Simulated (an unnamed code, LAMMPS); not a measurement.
# Glassy 69SiO2-19Al2O3-6SrO-6Li2O (mol %) (106 atoms): cost and accuracy of settings, part 2 of 3

One fixed geometry of glassy 69SiO2-19Al2O3-6SrO-6Li2O (mol %) (106 atoms) is solved on a ladder of settings. A setting counts as converged where the r.m.s. difference of forces stays under 1 % of the r.m.s. force.

unnamed code; Kohn-Sham DFT, PBE, PAW (set soft_2), plane waves.

The cell: 22 Si, 12 Al, 2 Sr, 4 Li and 66 O. The quench rate of 50 K/ps is orders of magnitude faster than experiment. The network of bonds at the start is that of the classical potential that made the cell. Only the Γ point is sampled in the main run, in a cell whose shortest periodic width is 11 Å.

So far. Step 9 (K-mesh 2×2×2): Forces differ from the reference by 2.6 meV/Å r.m.s., 0.20 % of their size, well within a tolerance of 1 %; the energy by -0.66 meV/atom. It took 3.7 min and 9 cycles; the reference's time can't be set against it, since the two runs asked for unlike analyses. Step 10 (Own harder PAW set (930 eV)): Forces differ from the reference by 7.2 meV/Å r.m.s., 0.56 % of their size; the pressure by -0.042 GPa.

**11. Charge -1 (smearing 0.025 eV, spin polarised)**

One electron is added with the atoms held, which probes the frontier levels; spin is allowed. Besides, the occupations change to fermi-dirac smearing of 0.025 eV.

This step: Kohn-Sham DFT, PBE, PAW (set soft_2), plane waves (unnamed code).

input.yaml

```yaml
crystal:
  lattice:
    - [11.2565, 0.0, 0.0]
    - [0.0, 11.2565, 0.0]
    - [0.0, 0.0, 11.2565]
  atoms:
    [... the 106 atom lines of step 3 ...]
total_charge: -1
kpoints:
  mp_grid: { grid: [1, 1, 1] }
hamiltonian:
  xc: pbe
scf:
  occupations: { method: fermi_dirac, width: 0.025 }
output:
  forces: true
  stress: true
  populations: true
  dos:
    method: { smearing: { sigma: 0.08 } }
    de: 0.1
    projected: { site_lists: { Al: [Al], Li: [Li], O: [O], Si: [Si], Sr: [Sr] } }
  eigenvalues: true
  write_density: true
  write_potential: true
  volumetric_format: npy
magnetization:
  spin_polarized: true
```

Started as:

```
$ dft run input.yaml --threads 4 --pin off --max-ram 8192MiB --backend cpu --events-out ev --progress --plain --runs-dir out
```

The job ended after 41 s (4 threads of Arm Neoverse V2, shared host; peak memory 2.9 GiB; 2.6 min of CPU time).

The program notes that spin was on with no starting moments.

Keys that differ from the reference: magnetization.spin_polarized = true, scf.occupations.method = "fermi_dirac", scf.occupations.width = 0.025 and total_charge = -1.

Forces differ from the reference by 99 meV/Å r.m.s., 7.8 % of their size. It took 1.6 times the reference's time (shared host, so rough). The charged cell sits on a uniform background, and 2 levels, counted over both spins, are partly filled, with a moment of 0.00 μB; smearing, self-interaction or a start without moments can each leave the charge so.

Read from the output:

```yaml
free_energy: -65907.0177 eV
free_energy_per_atom: -621.7643 eV/atom
scf_cycles: 15
pressure: 5.648 GPa
r_m_s_force_component: 1.252 eV/Å
longest_force: 4.899 eV/Å
fermi_energy: 6.928 eV
levels_partly_filled_by_over_2_per_cent: 2
spilling_of_the_projection: 0.01209
```

Length of the force by element and coordination:

| element | coordination | atoms | mean length of the force (eV/Å) | spread | least | most |
| --- | --- | --- | --- | --- | --- | --- |
| Al | all | 12 | 2.00 | 0.741 | 0.858 | 3.49 |
| Li | all | 4 | 0.554 | 0.270 | 0.338 | 1.02 |
| Li | 2 | 3 | 0.400 | 0.045 | 0.338 | 0.443 |
| Li | 4 | 1 | 1.02 | 0 | 1.02 | 1.02 |
| O | all | 66 | 1.78 | 0.971 | 0.229 | 4.90 |
| O | 2 | 44 | 1.69 | 0.868 | 0.229 | 4.25 |
| O | 3 | 22 | 1.96 | 1.13 | 0.803 | 4.90 |
| Si | all | 22 | 2.55 | 1.10 | 0.842 | 4.69 |
| Sr | all | 2 | 0.723 | 0.122 | 0.601 | 0.845 |

Löwdin charges by element and coordination (they lack the spilled electrons, 0.063 e an atom on average):

```
element  coordination  atoms  mean charge (e)  spread   least    most
     Al           all     12             1.34  0.0346    1.26    1.38
     Li           all      4            0.789  0.0368   0.745   0.840
     Li             2      3            0.772  0.0254   0.745   0.806
     Li             4      1            0.840       0   0.840   0.840
      O           all     66           -0.842  0.0662   -1.14  -0.734
      O             2     44           -0.820  0.0319  -0.893  -0.771
      O             3     22           -0.887  0.0899   -1.14  -0.734
     Si           all     22             1.75  0.0262    1.66    1.79
     Sr           all      2             1.74  2.0e-4    1.74    1.74
```

States in the cell by windows of 1 eV, zero at the Fermi level; the larger projections on atomic orbitals stand beside the total:

```
from (eV)  to (eV)  total up  total down   O p  Si p  Al p
      -18      -17       0.7         0.7   0.0   0.0   0.1
      -17      -15       0.0         0.0   0.0   0.0   0.0
      -15      -14       0.9         0.9   1.2   0.1   0.0
      -14      -13       3.0         3.0   4.0   0.3   0.0
      -13      -12       5.2         5.2   7.2   0.7   0.1
      -12      -11       8.9         8.9  12.8   1.8   0.2
      -11      -10      12.4        12.4  18.9   3.1   0.4
      -10       -9      15.9        15.9  24.6   3.6   0.9
       -9       -8      20.4        20.4  33.1   3.6   1.8
       -8       -7      28.2        28.2  48.7   2.9   1.8
       -7       -6      33.7        33.7  61.2   2.0   1.3
       -6       -5      35.2        35.2  65.9   1.3   0.9
       -5       -4      26.4        26.4  50.3   0.5   0.6
       -4       -3       7.8         7.8  15.0   0.1   0.2
       -3       -2       0.0         0.0   0.1   0.0   0.0
       -2       -1       0.0         0.0   0.0   0.0   0.0
       -1        0       0.3         0.3   0.0   0.0   0.0
        0        1       0.7         0.7   0.0   0.1   0.0
        1        2       5.6         5.6   0.9   1.2   1.0
        2        3      11.8        11.8   2.0   4.0   2.8
        3        4      16.2        16.2   2.9   7.3   4.9
        4        5      21.5        21.5   3.9  11.6   6.4
```

The curve was stored every 0.100 eV, coarse against its broadening of 0.08 eV, so these counts are rough.

Between -26 and -18 eV lie 143 more states.

The levels nearest the highest filled one (over half full), pooled over k-points and spins:

```csv
level less the highest filled one (eV),occupation
-0.505,1
-0.505,1
-0.338,1
-0.338,1
0,1
0,1
3.14,0.5
3.14,0.5
4.34,0
4.34,0
4.49,0
4.49,0
```

Electrostatic potential energy in the bc plane at fractional x = 0.430, with atoms of Si and Al and Sr and Li and O within 0.2 Å of it. With pseudopotentials it is smooth inside the atoms' cores, unlike the true potential.

Values in eV, 13 rows by 16 columns, each cell a mean:
```
-16 -18   4   7   7   7   6   5   6   7   8   5 -27 -13   8   5
  4   4   6   5   1   4   7   7   7   8   7   0 -30 -24   4   7
  8   5  -7  -7  -8  -8 -17 -12   0  -2 -31 -21 -23 -21 -17   3
  6   7   6  -6  -8  -6   0   0 -12 -12 -10   0   7   2 -17   1
  7   7   7  -6 -11   6   9   7  -6   0   8  10  10  10   9   8
  5   7   5 -10 -12   8   8   3 -25  -4   9  10  10   9   5   2
-11   5   5   3   6   8   6  -5 -20  -2   8  10   9   6 -18 -37
-18   2   7   7   8   8  -2 -20  -7   2   8  10   9   6 -14 -32
-38 -17   3   7   7   0 -17 -27   3   7   8   8   8   8   6  -2
 -9 -36 -26 -16 -23 -20 -35  -4   7   4  -3  -3   4   7   8   7
 -4 -31 -22  -9 -12  -2 -10 -17   2  -8 -42 -39  -4   6   8   7
  6   3   4   8   9   9   0 -27  -2  -3 -30 -27   0   7   8   8
  0  -1   6   8   8   8   8   6   6   5   3   4  -2   4   9   7
```
Columns run along b (11.3 Å; values clipped at the 3rd and 97th percentile), rows up along c (11.3 Å). Atoms in or near the plane, at fractional coordinates: Si at (0.10, 0.23), Al at (0.27, 0.76), Sr at (0.67, 0.16), Li at (0.06, 0.96), O at (0.46, 0.13), O at (0.03, 0.35), O at (0.67, 0.78).

Valence density in the bc plane at fractional x = 0.430, with atoms of Si and Al and Sr and Li and O within 0.2 Å of it. It is the smooth field of the valence electrons, not physical close to the nuclei.

Ten steps, logarithmic in the rise over the least value, from '0' (0.0 e/Å³) to '9' (6.4 e/Å³), each cell a mean:
```
48950000000000000000012589863100
37741000000000000000012578753100
01222221101112211001223455543210
11245542112345542123566532344431
12357653112468864336898643467753
22346543112468864346898643579974
21223332222345543334665422368864
11111234442222233433332100134432
12111357764211246653210000011111
33322368874211358874200000001112
44432356653101357874210000122333
43321223321001245543211000134433
33211111110012333332222111234322
55421000000135665322332111233334
88742100001258986321221111222346
99863111112358986310010000111246
78753334543346653200000000000125
45533468875333432101233210000012
23322579986434543224676531000001
23333456764346776436777752000001
23443223322247997536777752000001
13332110000136886424666531100000
12221000000023443211233333321000
14420000000001111000012467642100
```
Columns run along b (11.3 Å), rows up along c (11.3 Å). Atoms in or near the plane, at fractional coordinates: Si at (0.10, 0.23), Al at (0.27, 0.76), Sr at (0.67, 0.16), Li at (0.06, 0.96), O at (0.46, 0.13), O at (0.03, 0.35), O at (0.67, 0.78).

**12. The ladder side by side**

Each row is set against the plane-wave reference (Kohn-Sham DFT, PBE, PAW (set soft_2), plane waves; r.m.s. force component 1.28 eV/Å). Energies are set beside the reference only for runs with its functional, potentials and electron count. The program adds a Pulay correction for the finite basis to its stress, so pressure follows the cutoff otherwise than in a code without one. Times are for 4 threads of Arm Neoverse V2, shared host. The reference's time includes grids, which some other runs skip.

```
                                          run  Δ force, r.m.s. (meV/Å)  share of r.m.s. force (%)  Δ energy (meV/atom)  Δ pressure (GPa)  Δ gap (eV)  cycles     time  host memory (GiB)
                                    reference                        -                          -                    -                 -           -       9     25 s                1.9
                   functional r2SCAN (500 eV)                      128                       10.0                    -             -4.46       0.544      10     60 s                4.2
                        support functions low                     0.82                      0.064                -4.82             0.006     -2.0e-4      13  3.2 min                4.2
                                cutoff 500 eV                    0.596                     0.0465                -3.23            0.0144       0.001       9     29 s                2.4
                                cutoff 600 eV                    0.571                     0.0445                -3.69            0.0067      9.0e-4       9     35 s                2.8
                              functional BLYP                     35.6                       2.78                    -              1.45      0.0388      10     24 s                1.9
                                 k-mesh 2×2×2                     2.62                      0.204               -0.658            0.0045      0.0037       9  3.7 min                6.0
                  own harder PAW set (930 eV)                     7.19                      0.561                    -            -0.042       0.001      13     93 s                6.1
charge -1 (smearing 0.025 eV, spin polarised)                     99.3                       7.75                    -                 -           -      15     41 s                2.9
```

**13. What the reference run shows**

With the settings judged, the reference run is read for its physics.

Length of the force by element:

```
element  coordination  atoms  mean length of the force (eV/Å)  spread  least   most
     Al           all     12                             2.03   0.773  0.834   3.45
     Li           all      4                            0.564   0.282   0.33   1.04
      O           all     66                             1.82   0.980  0.287   4.97
     Si           all     22                             2.64    1.12  0.836   4.87
     Sr           all      2                            0.789   0.109  0.680  0.898
```

Intrinsic-atomic-orbital charges by element:

```
element  coordination  atoms  mean charge (e)  spread  least    most
     Al           all     12             1.34  0.0369   1.25    1.39
     Li           all      4            0.839  0.0162  0.816   0.862
      O           all     66           -0.932  0.0776  -1.32  -0.820
     Si           all     22             1.75  0.0274   1.65    1.78
     Sr           all      2             1.83  0.0131   1.81    1.84
```

States in the cell by windows of 1 eV, zero at the Fermi level; the larger projections on atomic orbitals stand beside the total:

```csv
from (eV),to (eV),total,O p,Si p
-14,-12,0.0,0.0,0.0
-12,-11,2.4,1.6,0.1
-11,-10,5.4,3.6,0.3
-10,-9,10.5,7.2,0.7
-9,-8,17.8,12.8,1.9
-8,-7,23.6,17.9,2.9
-7,-6,31.8,24.6,3.6
-6,-5,43.2,35.2,3.7
-5,-4,53.4,46.0,2.8
-4,-3,67.3,61.0,2.0
-3,-2,69.9,65.4,1.3
-2,-1,53.7,51.2,0.5
-1,0,15.7,15.0,0.1
0,1,1.4,1.4,0.0
1,2,0.0,0.0,0.0
2,3,0.9,0.0,0.0
3,4,1.1,0.0,0.0
4,5,11.6,0.9,1.3
```

The curve was stored every 0.10 eV, coarse against its broadening of 0.08 eV, so these counts are rough.

With fixed occupations the program's Fermi level is the highest filled level; weight inside the gap is the broadening of levels at its edges.

Between -26 and -14 eV lie 144 more states.

The levels nearest the highest filled one (over half full), pooled over k-points and spins:

```
level less the highest filled one (eV)  occupation
                                -0.795           2
                                -0.729           2
                                -0.656           2
                                -0.533           2
                                -0.355           2
                                     0           2
                                  2.97           0
                                  4.14           0
                                  4.29           0
                                  4.38           0
                                  4.53           0
                                  4.66           0
```

Electrostatic potential energy in the bc plane at fractional x = 0.430, with atoms of Si and Al and Sr and Li and O within 0.2 Å of it. With pseudopotentials it is smooth inside the atoms' cores, unlike the true potential.

Ten even steps from '0' (-45 eV) to '9' (10 eV), each cell a mean:
```
63358999999999999999999831289998
74468999999999999999999853489998
88889999889999999999999742368999
99998887667888899999877610047999
99986676666763478887312641255689
99998766776663477566202787751259
99999976666788886446768999984479
99999987778999987668999999999999
99999985479999997689999999999999
99999972259999984259999999999999
89999886689999984369999999999888
68999888899999865578999999997423
27899989999999853368999999985100
47899999999998666678999999986200
33589999999983126899999999998655
10279999999872027999999999999986
42356888887544579999999999999998
85101563245201689998877889999999
74000341036424789987422578999999
86312676578876447984000168899999
98777899999995014884000168999999
99989999999997447987422578999999
98899999999999999998878899999999
86678999999999999999999975799999
```
Columns run along b (11.3 Å; values clipped at the 3rd and 97th percentile), rows up along c (11.3 Å). Atoms in or near the plane, at fractional coordinates: Si at (0.10, 0.23), Al at (0.27, 0.76), Sr at (0.67, 0.16), Li at (0.06, 0.96), O at (0.46, 0.13), O at (0.03, 0.35), O at (0.67, 0.78).

Valence density in the bc plane at fractional x = 0.430, with atoms of Si and Al and Sr and Li and O within 0.2 Å of it. It is the smooth field of the valence electrons, not physical close to the nuclei.

Ten steps, logarithmic in the rise over the least value, from '0' (0.0 e/Å³) to '9' (6.4 e/Å³), each cell a mean:
```
48950000000000000000012589863100
37741000000000100000012578753100
01222221101122211001223455543210
11345542112345542123566532344431
22357653112468864336898643467753
22346543112468864346898643579974
21223332222345543334665422368864
11111234443222233433332101134432
12211357764211246653210000011111
33322368874211358874200000011112
44432356653101357874210000122333
44321223321001245543211001134433
33211111110012333333322111234322
55421000000135665322332111233334
88742100001358986321221111222346
99863111112358986310110000111246
78753334543346653200010000000125
45533468875333432111233210000012
23323579986434543224676531000001
23333456764346776436777752000001
23443223322247997536777752000001
13332110000136886424666532100000
12221000000023443211233333321000
14420000000001111000012467642100
```
Columns run along b (11.3 Å), rows up along c (11.3 Å). Atoms in or near the plane, at fractional coordinates: Si at (0.10, 0.23), Al at (0.27, 0.76), Sr at (0.67, 0.16), Li at (0.06, 0.96), O at (0.46, 0.13), O at (0.03, 0.35), O at (0.67, 0.78).

Mean intrinsic-atomic-orbital charges: Al +1.34, Li +0.84, O -0.93, Si +1.75, Sr +1.83 e.

(Part 2 of 3 ends here.)

[Logs are printed without paths, hosts, clocks, repeated set-up lines and the standing remarks that a program may print on its own settings, such as how far it seeks lower states.]

[Hosts, paths, dates, database ids (printed as entryN), source tags and the programs' standing remarks are cut or masked in the printed files.]
